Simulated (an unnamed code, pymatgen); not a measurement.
# Simulating diffraction from BaSn2MoPt

Wanted: positions, intensities and indices of the lines of BaSn2MoPt. A made-up structure: cell and coordinates come from a PBE relaxation of a made-up starting structure.

Library: pymatgen 2026.9.24; kinematic powder neutron diffraction, constant wavelength, bound coherent scattering lengths of natural elements, Lorentz factor 1/(sin² θ cos θ), nuclear scattering alone.

## Run 1: neutrons of λ = 1.909 Å

sample.cif:

```cif
data_sample
_cell_length_a 4.82486
_cell_length_b 4.82486
_cell_length_c 10.89577
_cell_angle_alpha 90.0000
_cell_angle_beta 90.0000
_cell_angle_gamma 90.0000
_space_group_name_H-M_alt 'I4mm'
_space_group_IT_number 107
loop_
_space_group_symop_operation_xyz
  'x,y,z'
  '-y,x,z'
  '-x,-y,z'
  'y,-x,z'
  '-x,y,z'
  'y,x,z'
  'x,-y,z'
  '-y,-x,z'
  'x+1/2,y+1/2,z+1/2'
  '-y+1/2,x+1/2,z+1/2'
  '-x+1/2,-y+1/2,z+1/2'
  'y+1/2,-x+1/2,z+1/2'
  '-x+1/2,y+1/2,z+1/2'
  'y+1/2,x+1/2,z+1/2'
  'x+1/2,-y+1/2,z+1/2'
  '-y+1/2,-x+1/2,z+1/2'
loop_
_atom_site_label
_atom_site_type_symbol
_atom_site_fract_x
_atom_site_fract_y
_atom_site_fract_z
_atom_site_occupancy
  Pt1 Pt 0.000000 0.000000 0.37640 1
  Ba1 Ba 0.500000 0.500000 0.47976 1
  Sn1 Sn 0.500000 0.000000 0.23094 1
  Mo1 Mo 0.500000 0.500000 0.10645 1
```

run.py:

```python
from pymatgen.analysis.diffraction.neutron import NDCalculator
from pymatgen.io.cif import CifParser

s = CifParser("sample.cif", occupancy_tolerance=1.01).parse_structures(primitive=False)[0]
print(s.composition.formula, "|", len(s), "sites | density %.3f g/cm^3" % s.density)
calc = NDCalculator(wavelength=1.909)
pat = calc.get_pattern(s, two_theta_range=(5, 80))
print("2theta      d       I   hkl x multiplicity")
for tt, d, i, hkls in zip(pat.x, pat.d_hkls, pat.y, pat.hkls):
    if i >= 1:
        print("%7.3f %7.4f %7.2f  " % (tt, d, i) + " ".join("(" + " ".join(map(str, h["hkl"])) + ")x%d" % h["multiplicity"] for h in hkls))
```

```console
$ python run.py
```

```text
Ba2 Sn4 Mo2 Pt2 | 10 sites | density 8.717 g/cm^3
2theta      d       I   hkl x multiplicity
 20.181  5.4479    6.61  (0 0 2)x2
 24.990  4.4117   29.63  (1 0 1)x8
 32.493  3.4117   13.34  (1 1 0)x4
 38.410  2.9017   49.44  (1 0 3)x8
 38.550  2.8915   98.58  (1 1 2)x8
 41.025  2.7239    1.67  (0 0 4)x2
 46.614  2.4124  100.00  (2 0 0)x4
 51.280  2.2058    4.73  (2 0 2)x8
 53.282  2.1287   73.91  (1 1 4)x8
 53.609  2.1166   14.92  (2 1 1)x16
 57.451  1.9860   47.23  (1 0 5)x8
 61.933  1.8551   44.51  (2 1 3)x16
 63.420  1.8160    5.20  (0 0 6)x2
 63.811  1.8060    3.24  (2 0 4)x8
 68.049  1.7058   55.41  (2 2 0)x4
 71.795  1.6279    2.87  (2 2 2)x8
 73.088  1.6030   10.58  (1 1 6)x8
 73.728  1.5910    4.70  (3 0 1)x8
 77.002  1.5333   63.09  (2 1 5)x16
 77.451  1.5258    6.57  (3 1 0)x8
```

Time and hardware: 1.5 s on 4 threads of Arm Neoverse V1, with other jobs on the host, peak memory 0.18 GiB.

20 lines are printed; the strongest is 200 at 46.61° (d = 2.412 Å).

## Run 2: neutrons of λ = 1.909 Å

Changes to sample.cif:

```diff
@@ -37 +37,2 @@
-  Sn1 Sn 0.500000 0.000000 0.23094 1
+  Sn1 Sn 0.500000 0.000000 0.23094 0.6
+  Si1 Si 0.500000 0.000000 0.23094 0.4
```

```console
$ python run.py
```

```text
Ba2 Si1.6 Sn2.4 Mo2 Pt2 | 10 sites | density 7.768 g/cm^3
2theta      d       I   hkl x multiplicity
 20.181  5.4479    4.14  (0 0 2)x2
 24.990  4.4117   32.77  (1 0 1)x8
 32.493  3.4117   20.75  (1 1 0)x4
 38.410  2.9017   54.68  (1 0 3)x8
 38.550  2.8915   91.90  (1 1 2)x8
 41.025  2.7239    1.52  (0 0 4)x2
 46.614  2.4124  100.00  (2 0 0)x4
 51.280  2.2058    2.97  (2 0 2)x8
 53.282  2.1287   70.63  (1 1 4)x8
 53.609  2.1166   16.50  (2 1 1)x16
 57.451  1.9860   52.23  (1 0 5)x8
 61.933  1.8551   49.22  (2 1 3)x16
 63.420  1.8160    4.46  (0 0 6)x2
 63.811  1.8060    2.95  (2 0 4)x8
 68.049  1.7058   55.41  (2 2 0)x4
 71.795  1.6279    1.80  (2 2 2)x8
 73.088  1.6030    8.42  (1 1 6)x8
 73.728  1.5910    5.20  (3 0 1)x8
 77.002  1.5333   69.77  (2 1 5)x16
 77.451  1.5258   10.21  (3 1 0)x8
```

Run time: 1.5 s on 4 threads of Arm Neoverse V1, with other jobs on the host, peak memory 0.18 GiB.

20 lines are printed; the strongest is 200 at 46.61° (d = 2.412 Å), with Si in place of Sn, at the fixed cell, x = 0.4.

**Reading.** The cell of run 1 is tetragonal, I4mm. All indices obey h+k+l=2n, so the lattice is body-centred (I). The space group sets no further condition on zones or rows. Absences alone leave I4, I-4, I4/m, I422, I4mm, I-4m2, I-42m and I4/mmm; intensities must choose among them.

[Logs are printed without paths, hosts, clocks, repeated set-up lines and the standing remarks that a program may print on its own settings, such as how far it seeks lower states.]

[A formula made up here can match a known compound.]
